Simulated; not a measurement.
# hcp Ru(0001) / fcc Ir(111) interface: transmission and 2AR

How much resistance does one hcp Ru(0001) / fcc Ir(111) interface add to a current across the layers?

Program: an electronic-structure code. Level of theory: plane-wave DFT, PBE, PAW files; ballistic transport by layer matching (Landauer), zero bias; PAW set soft_1, in the first sound run; inputs show where later runs differ. Results are calculated unless marked as measured.

This is a report of a sequence of runs, with most program output left out.

## (1) Set-up

The cell holds 21 atoms: 12 Ru and 9 Ir. Its edges and angles: a = 2.710 Å, b = 2.710 Å, c = 45.622 Å, α = 90.0°, β = 90.0°, γ = 120.0°. It derives from Ru and Ir. Regions: Ru, 12 atoms (12 Ru); Ir, 9 atoms (9 Ir). The structure's axis is c.

## (2) Transmission: PBE

Both metals share one in-plane lattice, the mean of the two, each at its own atomic volume. The two leads are named in the middle of each metal, so that only one of the cell's two interfaces is crossed. The mesh across the current, 52×52, is finer than the density's, because channels open and close sharply across the zone. Energies from -0.27 to 0.27 eV in steps of 0.036 eV cover the slope of the Fermi function at 300 K, so the program can form a conductance.

The input, input.yaml:

```yaml
crystal:
  lattice:
    - [2.7103328878, 0.0, 0.0]
    - [-1.3551664439, 2.3472171336, 0.0]
    - [0.0, 0.0, 45.6224312613]
  atoms:
    - { symbol: Ru, position: [0.0, 0.0, 0.0219190423] }
    - { symbol: Ru, position: [0.3333333333, 0.6666666667, 0.0686897794] }
    - { symbol: Ru, position: [0.0, 0.0, 0.1154605165] }
    - { symbol: Ru, position: [0.3333333333, 0.6666666667, 0.1622312536] }
    - { symbol: Ru, position: [0.0, 0.0, 0.2090019907] }
    - { symbol: Ru, position: [0.3333333333, 0.6666666667, 0.2557727277] }
    - { symbol: Ru, position: [0.0, 0.0, 0.3025434648] }
    - { symbol: Ru, position: [0.3333333333, 0.6666666667, 0.3493142019] }
    - { symbol: Ru, position: [0.0, 0.0, 0.396084939] }
    - { symbol: Ru, position: [0.3333333333, 0.6666666667, 0.4428556761] }
    - { symbol: Ru, position: [0.0, 0.0, 0.4896264132] }
    - { symbol: Ru, position: [0.3333333333, 0.6666666667, 0.5363971503] }
    - { symbol: Ir, position: [0.6666666667, 0.3333333333, 0.584157583] }
    - { symbol: Ir, position: [0.0, 0.0, 0.6329077113] }
    - { symbol: Ir, position: [0.3333333333, 0.6666666667, 0.6816578396] }
    - { symbol: Ir, position: [0.6666666667, 0.3333333333, 0.730407968] }
    - { symbol: Ir, position: [0.0, 0.0, 0.7791580963] }
    - { symbol: Ir, position: [0.3333333333, 0.6666666667, 0.8279082246] }
    - { symbol: Ir, position: [0.6666666667, 0.3333333333, 0.8766583529] }
    - { symbol: Ir, position: [0.0, 0.0, 0.9254084813] }
    - { symbol: Ir, position: [0.3333333333, 0.6666666667, 0.9741586096] }
kpoints:
  mp_grid: { grid: [16, 16, 1] }
hamiltonian:
  xc: pbe
  pseudopotentials: { kind: paw, paw: { folder: soft_1 } }
scf:
  occupations: { method: fermi_dirac, width: 0.1 }
output:
  transmission:
    leads: [[5, 7], [15, 16]]
    kmesh: [52, 52]
    e_range: [-0.27, 0.27]
    de: 0.036
  write_potential: true
  write_density: true
  volumetric_format: npy
  elf: true
```

Run with:

```sh
$ dft run input.yaml --threads 4 --pin off --max-ram 15360MiB --backend cpu --events-out ev --progress --plain --runs-dir out
```

Wall time 4.9 min (4 threads of Arm Neoverse V2, shared host); peak memory 2.2 GiB.

This step gave:

```yaml
free_energy: -177976.4495 eV
energy_at_zero_smearing: -177976.1386 eV
fermi_energy: 24.42 eV
cell_area: 6.362 Å²
step_of_the_lead_s_potential: 3.5 meV
ballistic_conductance_of_the_lead: 1.69e15 S/m²
estimated_errors_of_the_lead_s_conductance: 0, 2.7, 0.4 % (band edges, k-mesh, distance from neutral)
lead_conductance_per_cell: 1.385 G₀
step_of_the_upper_lead_s_potential: 1.6 meV
ballistic_conductance_of_the_upper_lead: 1.93e15 S/m²
conductance_of_the_junction: 1.11e15 S/m²
junction_conductance_per_cell: 0.9141 G₀
estimated_errors_of_the_junction_s_conductance: 0, 0.3, 2.4, 1, 0 % (energy step, band edges, k-mesh, leads' steps, distance from neutral)
area_resistance_that_the_stack_adds_contact_term_taken_off_spin_by_spin: 0.3426 fΩ m²
```

Per spin. Table of transmission, zone mean by energy, zero at the Fermi level:

```tsv
energy (eV)	transmission, zone mean
-0.270	0.904
-0.234	0.904
-0.198	0.901
-0.162	0.899
-0.126	0.898
-0.090	0.897
-0.054	0.922
-0.018	0.918
0.018	0.913
0.054	0.912
0.090	0.912
0.126	0.920
0.162	0.936
0.198	0.934
0.234	0.934
0.270	0.931
```

Per spin. Open channels, zone mean against energy, zero at the Fermi level:

```tsv
energy (eV)	lead	upper lead
-0.270	1.48	1.54
-0.234	1.45	1.54
-0.198	1.41	1.51
-0.162	1.39	1.52
-0.126	1.39	1.53
-0.090	1.37	1.55
-0.054	1.42	1.59
-0.018	1.41	1.59
0.018	1.38	1.59
0.054	1.35	1.61
0.090	1.33	1.63
0.126	1.36	1.65
0.162	1.36	1.64
0.198	1.35	1.63
0.234	1.33	1.64
0.270	1.34	1.66
```

Transmission over k1 and k2. At -0.0180 eV from the Fermi level (the log's summary may quote the solved energy on the other side of it).

Values, 12 rows by 16 columns, each cell a mean:
```
1.79 1.50 0.84 0.25 0.06 0.17 0.76 1.42 1.89 1.14 0.47 0.28 0.50 0.32 0.39 1.09
0.73 1.02 0.88 0.38 0.15 0.15 0.29 0.77 0.94 0.90 0.47 0.16 0.22 0.21 0.14 0.33
0.32 0.24 0.35 1.31 1.59 1.39 1.38 1.58 1.20 0.45 0.14 0.33 0.49 0.25 0.28 0.53
0.28 0.00 0.22 1.42 1.87 1.87 1.83 1.88 1.89 1.43 0.44 0.01 0.24 0.33 0.11 0.32
0.70 0.44 0.24 1.30 1.74 1.86 1.81 1.79 1.84 1.79 1.49 0.78 0.11 0.71 0.72 0.76
1.76 1.22 0.67 1.45 1.89 1.87 1.78 1.67 1.68 1.80 1.86 1.84 1.24 0.74 1.23 1.88
1.67 1.36 0.95 0.70 1.59 1.81 1.84 1.75 1.68 1.75 1.84 1.87 1.74 0.65 0.96 1.36
0.59 0.56 0.60 0.22 0.22 1.11 1.64 1.86 1.83 1.82 1.86 1.84 1.47 0.52 0.12 0.50
0.46 0.15 0.20 0.44 0.07 0.07 0.84 1.77 1.91 1.79 1.79 1.90 1.75 0.53 0.00 0.10
0.49 0.36 0.21 0.36 0.44 0.25 0.44 0.81 1.22 1.20 1.12 1.26 1.30 0.48 0.51 0.34
0.56 0.15 0.18 0.27 0.13 0.28 0.82 1.18 0.98 0.49 0.02 0.00 0.07 0.88 1.12 1.06
1.62 0.75 0.34 0.52 0.44 0.36 0.85 1.87 1.81 0.99 0.40 0.19 0.22 0.61 1.08 1.93
```
Columns: k1 (b1) from -0.5 to 0.481; rows upwards: k2 (b2) from -0.5 to 0.481.

Open channels over k1 and k2. At -0.0180 eV from the Fermi level (the log's summary may quote the solved energy on the other side of it).

Values, 12 rows by 16 columns, each cell a mean:
```
2.95 2.86 1.21 0.76 0.37 0.55 1.09 2.69 3.00 2.08 1.00 1.00 1.00 1.00 1.00 1.85
1.25 1.98 1.43 0.57 0.15 0.15 0.34 1.27 2.05 1.27 1.00 1.00 1.00 1.00 1.00 1.00
0.89 0.50 0.52 1.68 1.92 1.92 1.92 1.95 1.62 0.52 0.54 0.82 1.00 1.00 1.00 1.00
0.79 0.02 0.23 1.92 2.00 2.00 2.00 2.00 2.02 1.88 0.53 0.01 0.67 1.00 1.00 1.00
1.19 0.70 0.25 1.92 2.00 2.00 2.00 2.00 2.00 2.00 2.04 0.99 0.31 1.00 1.17 1.31
2.94 2.42 1.08 1.87 2.00 2.00 2.00 2.85 2.66 2.05 2.00 2.07 1.52 1.14 2.79 3.00
2.85 2.78 1.50 0.95 1.91 2.02 2.00 2.21 2.69 2.16 2.00 2.00 2.23 0.86 1.57 2.49
1.00 1.00 1.00 0.64 0.24 1.55 2.06 2.00 2.00 2.00 2.00 2.00 2.23 0.54 0.26 0.92
1.00 1.00 1.00 0.91 0.36 0.07 1.07 2.05 2.00 2.00 2.00 2.00 2.23 0.54 0.00 0.47
1.00 1.00 1.00 1.00 0.98 0.77 0.64 1.11 1.69 1.62 1.62 1.62 1.64 0.86 0.66 0.84
1.09 1.00 1.00 1.00 1.00 1.00 1.18 2.48 1.98 0.56 0.11 0.00 0.20 1.14 2.47 1.95
2.68 1.36 1.00 1.00 1.00 1.00 1.46 3.00 2.99 1.71 0.91 0.55 0.74 1.00 2.12 3.00
```
Columns: k1 (b1) from -0.5 to 0.481; rows upwards: k2 (b2) from -0.5 to 0.481.

Valence density in the ca plane at fractional y = 0.667, with atoms of Ru and Ir within 0.2 Å of it. It is the smooth field of the valence electrons, not physical close to the nuclei.

Values in units of 1e0 e/Å³, 5 rows by 16 columns, each cell a mean:
```
1.5 0.5 0.4 0.3 1.2 0.9 0.4 0.4 0.7 1.5 0.6 1.7 0.5 0.5 0.4 1.3
0.9 0.5 1.2 0.6 0.7 0.6 0.8 1.0 0.6 1.0 0.4 1.1 0.4 1.3 0.6 0.9
0.4 0.5 5.9 2.7 0.4 0.4 3.8 4.9 0.4 0.4 0.2 0.4 0.6 6.0 2.3 0.4
0.3 0.5 7.4 3.3 0.3 0.3 4.8 6.1 0.4 0.3 0.2 0.4 0.7 7.2 2.9 0.4
0.7 0.4 2.2 1.0 0.6 0.5 1.4 1.8 0.5 0.7 0.4 0.8 0.5 2.5 1.0 0.6
```
Columns run along c (16.0 Å, from fractional 0.38 to 0.74 of the cell), rows up along a (2.7 Å). Atoms in or near the plane, at fractional coordinates: Ru at (0.44, 0.33), Ru at (0.54, 0.33), Ir at (0.68, 0.33).

Electrostatic potential energy in the ca plane at fractional y = 0.667, with atoms of Ru and Ir within 0.2 Å of it. With pseudopotentials it is smooth inside the atoms' cores, unlike the true potential.

Ten even steps from '0' (-58 eV) to '9' (25 eV), each cell a mean:
```
76689999999976789999999865789875689999999976
76689999999976799999999865689875689999999975
87899976799987899976799987899987899976789987
99999731269999999731379999999999999742369999
99999500038999999400059999999999999620048999
99999500038999999400059999999999999620048999
99999731269999999621379999999999999742258999
87899976789987899876799987899987899976689987
```
Columns run along c (16.0 Å, from fractional 0.38 to 0.74 of the cell; values clipped at the 3rd and 97th percentile), rows up along a (2.7 Å). Atoms in or near the plane, at fractional coordinates: Ru at (0.44, 0.33), Ru at (0.54, 0.33), Ir at (0.68, 0.33).

ELF in the ca plane at fractional y = 0.667, with atoms of Ru and Ir within 0.2 Å of it. It is the smooth field of the valence electrons, not physical close to the nuclei.

Values, 5 rows by 16 columns, each cell a mean:
```
0.39 0.27 0.28 0.27 0.33 0.30 0.28 0.27 0.34 0.39 0.31 0.42 0.29 0.31 0.29 0.38
0.31 0.27 0.34 0.29 0.29 0.28 0.31 0.31 0.31 0.34 0.28 0.35 0.29 0.37 0.31 0.33
0.27 0.29 0.55 0.42 0.28 0.28 0.47 0.51 0.28 0.28 0.21 0.29 0.31 0.54 0.41 0.30
0.29 0.29 0.55 0.44 0.30 0.29 0.48 0.52 0.28 0.28 0.19 0.30 0.31 0.52 0.42 0.30
0.28 0.27 0.42 0.33 0.28 0.28 0.36 0.38 0.29 0.30 0.26 0.32 0.30 0.45 0.35 0.30
```
Columns run along c (16.0 Å, from fractional 0.38 to 0.74 of the cell), rows up along a (2.7 Å). Atoms in or near the plane, at fractional coordinates: Ru at (0.44, 0.33), Ru at (0.54, 0.33), Ir at (0.68, 0.33).

The larger of the two leads' potential steps is 3.5 meV from period to period, small in itself. The program estimates the junction's conductance to 2.4 % from the k-mesh, 0 % from the leads' distance from neutral and 1 % from their steps.

## (3) Resistance: PBE

This step: plane-wave DFT, PBE, PAW files; ballistic transport by layer matching (Landauer), zero bias; specific resistance of one interface, 1/T less the mean of the leads' 1/N; PAW set soft_1.

Numbers from this step:

| Item | Value |
| --- | --- |
| area resistance | 0.3427 fΩ m² |
| T over the leads' mean channel count | 0.6147 |
| twice the interface resistance (2AR, or 2AR* for magnets) | 0.6853 fΩ m² |

Twice the interface resistance is 0.685 fΩ m² here.

By hand, with T and the leads' channels N averaged over the energies near the Fermi level: RA = A (h/2e²)(1/T − ½[1/N₁ + 1/N₂]) = 6.362×10⁻²⁰ m² × 12 906 Ω × (1/0.9164 − ½[1/1.390 + 1/1.592]) = 0.343 fΩ m².

## (4) Transmission: PBE, coarse mesh, least span asked of the mesh across the current 40 Å

The same cell on a mesh a third as fine shows what a quick run would give. To save time only the energies from -0.06 to 0.06 eV are solved. The mesh is 18×18 and the cutoff, the files' own for this level, 420 eV.

This step: plane-wave DFT, PBE, PAW files; ballistic transport by layer matching (Landauer), zero bias; PAW set soft_1.

Edit input.yaml of step 2 so:

```diff
@@ -37,5 +37,5 @@
     leads: [[5, 7], [15, 16]]
-    kmesh: [52, 52]
-    e_range: [-0.27, 0.27]
-    de: 0.036
+    kmesh: [18, 18]
+    e_range: [-0.06, 0.06]
+    de: 0.04
   write_potential: true
@@ -43,2 +43 @@
   volumetric_format: npy
-  elf: true
```

Wall time 73 s (4 threads); peak memory 2.2 GiB.

The run finished; it serves as a test, and its numbers are not taken as the result.

## (5) Resistance: PBE, coarse mesh

This step: plane-wave DFT, PBE, PAW files; ballistic transport by layer matching (Landauer), zero bias; specific resistance of one interface, 1/T less the mean of the leads' 1/N; PAW set soft_1.

This step gave:

```yaml
area_resistance: 0.3219 fΩ m²
t_over_the_leads_mean_channel_count: 0.6301
twice_the_interface_resistance_2ar_or_2ar_star_for_magnets: 0.6439 fΩ m²
```

Twice the interface resistance is 0.644 fΩ m² here, against 0.685 in the first run; 63.0 % of the two leads' mean channel count pass, 61.5 % before.

## (6) Transmission: LDA

The functional changes to LDA at the same atoms, which shifts d bands against the Fermi level. To save time only the energies from -0.06 to 0.06 eV are solved. The mesh is 52×52 and the cutoff, the files' own for this level, 420 eV.

This step: plane-wave DFT, LDA, PAW files; ballistic transport by layer matching (Landauer), zero bias; PAW set soft_1.

Edit input.yaml of step 4 so:

```diff
@@ -30,4 +30,4 @@
 hamiltonian:
-  xc: pbe
-  pseudopotentials: { kind: paw, paw: { folder: soft_1 } }
+  xc: lda
+  pseudopotentials: { kind: paw, paw: { folder: soft_1 }, xc_functional: pbe }
 scf:
@@ -37,3 +37,3 @@
     leads: [[5, 7], [15, 16]]
-    kmesh: [18, 18]
+    kmesh: [52, 52]
     e_range: [-0.06, 0.06]
```

Run time: 1.8 min. Hardware: 4 threads; peak memory 2.2 GiB.

This step gave:

- free energy: -174080.9249 eV
- energy at zero smearing: -174080.6147 eV
- Fermi energy: 24.09 eV
- step of the lead's potential: 3.6 meV
- step of the upper lead's potential: 1.8 meV

Per spin. Table of transmission, zone mean by energy, zero at the Fermi level:

```tsv
energy (eV)	transmission, zone mean
-0.0600	0.923
-0.0200	0.920
0.0200	0.915
0.0600	0.915
```

Over the solved energies the transmission per spin lies between 0.915 and 0.923, out of 1.39 channels of the lead on average (up to 1.42).

## (7) Resistance: LDA

This step: plane-wave DFT, LDA, PAW files; ballistic transport by layer matching (Landauer), zero bias; specific resistance of one interface, 1/T less the mean of the leads' 1/N; PAW set soft_1.

Numbers from this step:

* area resistance: 0.3405 fΩ m²
* T over the leads' mean channel count: 0.6160
* twice the interface resistance (2AR, or 2AR* for magnets): 0.6810 fΩ m²

Twice the interface resistance is 0.681 fΩ m² here, against 0.685 in the first run; 61.6 % of the two leads' mean channel count pass, 61.5 % before.

## (8) Transmission: r2SCAN, cutoff 500 eV

The same with r2SCAN, the dearer rung. To save time only the energies from -0.06 to 0.06 eV are solved. The mesh is 52×52 and the cutoff, the files' own for this level, 500 eV.

This step: plane-wave DFT, r2SCAN, PAW files; ballistic transport by layer matching (Landauer), zero bias; PAW set soft_1.

Edit input.yaml of step 6 so:

```diff
@@ -30,4 +30,4 @@
 hamiltonian:
-  xc: lda
-  pseudopotentials: { kind: paw, paw: { folder: soft_1 }, xc_functional: pbe }
+  xc: r2scan
+  pseudopotentials: { kind: paw, paw: { folder: soft_1 } }
 scf:
```

It took 3.5 min on 4 threads; peak memory 3.1 GiB; 14 min of CPU time.

This step gave:

- free energy: -178239.5458 eV
- energy at zero smearing: -178239.2490 eV
- Fermi energy: 24.24 eV
- step of the lead's potential: 4.2 meV
- step of the upper lead's potential: 1.4 meV

Per spin. Table of transmission, zone mean by energy, zero at the Fermi level:

```tsv
energy (eV)	transmission, zone mean
-0.0600	0.913
-0.0200	0.909
0.0200	0.905
0.0600	0.903
```

Over the solved energies the transmission per spin lies between 0.903 and 0.913, out of 1.39 channels of the lead on average (up to 1.42).

## (9) Resistance: r2SCAN

This step: plane-wave DFT, r2SCAN, PAW files; ballistic transport by layer matching (Landauer), zero bias; specific resistance of one interface, 1/T less the mean of the leads' 1/N; PAW set soft_1.

Numbers from this step:

| Item | Value |
| --- | --- |
| area resistance | 0.3474 fΩ m² |
| T over the leads' mean channel count | 0.6137 |
| twice the interface resistance (2AR, or 2AR* for magnets) | 0.6949 fΩ m² |

Twice the interface resistance is 0.695 fΩ m² here, against 0.685 in the first run; 61.4 % of the two leads' mean channel count pass, 61.5 % before.

## (10) Transmission: PBE with spin-orbit coupling, k-mesh 13×13×1, least span asked of the mesh across the current 70 Å

Heavy elements are present, so the run is repeated with two-component spinors; it costs several times more and takes a coarser mesh. To save time only the energies from -0.04 to 0.04 eV are solved. The mesh is 30×30 and the cutoff, the files' own for this level, 420 eV.

This step: plane-wave DFT, PBE, fully relativistic PAW files, spin-orbit coupling; ballistic transport by layer matching (Landauer), zero bias; PAW set soft_1.

Edit input.yaml of step 8 so:

```diff
@@ -28,6 +28,6 @@
 kpoints:
-  mp_grid: { grid: [16, 16, 1] }
+  mp_grid: { grid: [13, 13, 1] }
 hamiltonian:
-  xc: r2scan
-  pseudopotentials: { kind: paw, paw: { folder: soft_1 } }
+  xc: pbe
+  pseudopotentials: { kind: paw_fr, paw: { folder: soft_1 } }
 scf:
@@ -37,7 +37,7 @@
     leads: [[5, 7], [15, 16]]
-    kmesh: [52, 52]
-    e_range: [-0.06, 0.06]
+    kmesh: [30, 30]
+    e_range: [-0.04, 0.04]
     de: 0.04
-  write_potential: true
-  write_density: true
-  volumetric_format: npy
+magnetization:
+  noncollinear: true
+  spin_orbit: true
```

Elapsed: 13 min, on 4 threads; peak memory 8.7 GiB.

This step gave:

```yaml
free_energy: -178282.5170 eV
energy_at_zero_smearing: -178282.1930 eV
fermi_energy: 24.48 eV
step_of_the_lead_s_potential: 2.3 meV
step_of_the_upper_lead_s_potential: 0.5 meV
```

Both spins together. The transmission, zone mean by energy, zero at the Fermi level:

```tsv
energy (eV)	transmission, zone mean
-0.0400	1.77
0.0000	1.74
0.0400	1.77
```

Over the solved energies the transmission, both spins together, lies between 1.74 and 1.77, out of 2.72 channels of the lead on average (up to 2.75).

## (11) Resistance: PBE with spin-orbit coupling

This step: plane-wave DFT, PBE, fully relativistic PAW files, spin-orbit coupling; ballistic transport by layer matching (Landauer), zero bias; specific resistance of one interface, 1/T less the mean of the leads' 1/N; PAW set soft_1.

Numbers from this step:

| Quantity | Value |
| --- | --- |
| area resistance | 0.3542 fΩ m² |
| T over the leads' mean channel count | 0.6192 |
| twice the interface resistance (2AR, or 2AR* for magnets) | 0.7084 fΩ m² |

Twice the interface resistance is 0.708 fΩ m² here, against 0.685 in the first run; 61.9 % of the two leads' mean channel count pass, 61.5 % before.

## (12) Results

| Property | Result |
| --- | --- |
| 2AR, PBE | 0.685 fΩ m² |
| 2AR, LDA | 0.681 fΩ m² |
| 2AR, r2SCAN | 0.695 fΩ m² |
| 2AR, PBE with spin-orbit coupling | 0.708 fΩ m² |

One interface gives 2AR = 0.685 fΩ m² (PBE). The functionals span 0.681 to 0.695 fΩ m². A mesh a third as fine gives 0.644 against 0.685 fΩ m². Spin-orbit coupling changes it from 0.69 to 0.71 fΩ m², on a coarser mesh. The formula assumes diffuse scattering between interfaces; layers sit on ideal sites at each metal's own atomic volume.

[Logs are printed without paths, hosts, clocks, repeated set-up lines and the standing remarks that a program may print on its own settings, such as how far it seeks lower states.]

[Hosts, paths, dates, database ids (printed as entryN), source tags and the programs' standing remarks are cut or masked in the printed files.]
